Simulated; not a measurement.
## 1T-CaCl2 bilayer, AA: gap against applied field, fitted and tested on a withheld row

System: 1T-CaCl2 bilayer, AA, 4 Cl and 2 Ca in the cell. Cell as run: a = 3.982, b = 3.982, c = 26.357 Å, angles 90.0, 90.0, 120.0°, 6 atoms. From the study “1T-CaCl2 bilayer (AA) in a perpendicular field”.

Method: plane-wave DFT, LDA, built-in PAW; response to a field along the normal, atoms held. The program's warnings: xc potential rough in thin density. Semilocal functionals give gaps that are too small, and excitons are not included.

The smaller of the gaps on the path and on the k-mesh, counted as 0 under 0.03 eV; in a wide-gap layer a fall can come from a state in the tilted vacuum.

The table, with one value held back:

```tsv
applied field (V/Å)	gap (eV)
-0.3	4.8744
-0.1	5.1704
0	5.2266
0.1	?
0.5	4.4945
```

Fit the rows given and predict the gap at applied field = 0.1 V/Å.

**Law.** A field shifts band edges to first order where they sit on different layers and to second order through mixing, so the gap is fitted as a parabola in the field. In symbols, E_g = c0 + c1 F + c2 F², with gap in eV.

**Fit.** Least squares on 4 rows gives c0 = 5.22437, c1 = 0.183257 and c2 = -3.28543.

```tsv
applied field (V/Å)	computed	fit	computed − fit
-0.3	4.8744	4.87370	0.00070
-0.1	5.1704	5.17319	-0.00279
0	5.2266	5.22437	0.00223
0.5	4.4945	4.49464	-0.00014
```

The linear term is 0.183 eV per V/Å and the quadratic one -3.29 eV per (V/Å)².

**Prediction.** At applied field = 0.1 V/Å the law predicts 5.20984 eV. The computed value is 5.1704 eV, 0.03944 below the prediction (0.8 % of it). The row lies between fitted rows, so this is an interpolation.

So the prediction fails: the law follows the fitted rows but not this one.

Wall times in the study that this comes from, which may hold more runs than are used here (LDA, CaCl2, 6 atoms, k-mesh 12×12×1, cutoff 420 eV), all on 2 threads of Arm Neoverse N1, shared host:

| run | runs | wall time |
| --- | --- | --- |
| SCF, bands and DOS | 2 | 60 to 65 s each |
| SCF and bands | 3 | 41 to 45 s each |

[Logs are printed without paths, hosts, clocks, repeated set-up lines and the standing remarks that a program may print on its own settings, such as how far it seeks lower states.]

[Hosts, paths, dates, database ids (printed as entryN), source tags and the programs' standing remarks are cut or masked in the printed files.]

[Maps of the electrostatic potential energy from the program leave out the sawtooth potential of an applied field or a dipole correction, so their vacuum need not be flat; planar profiles and work functions include it.]
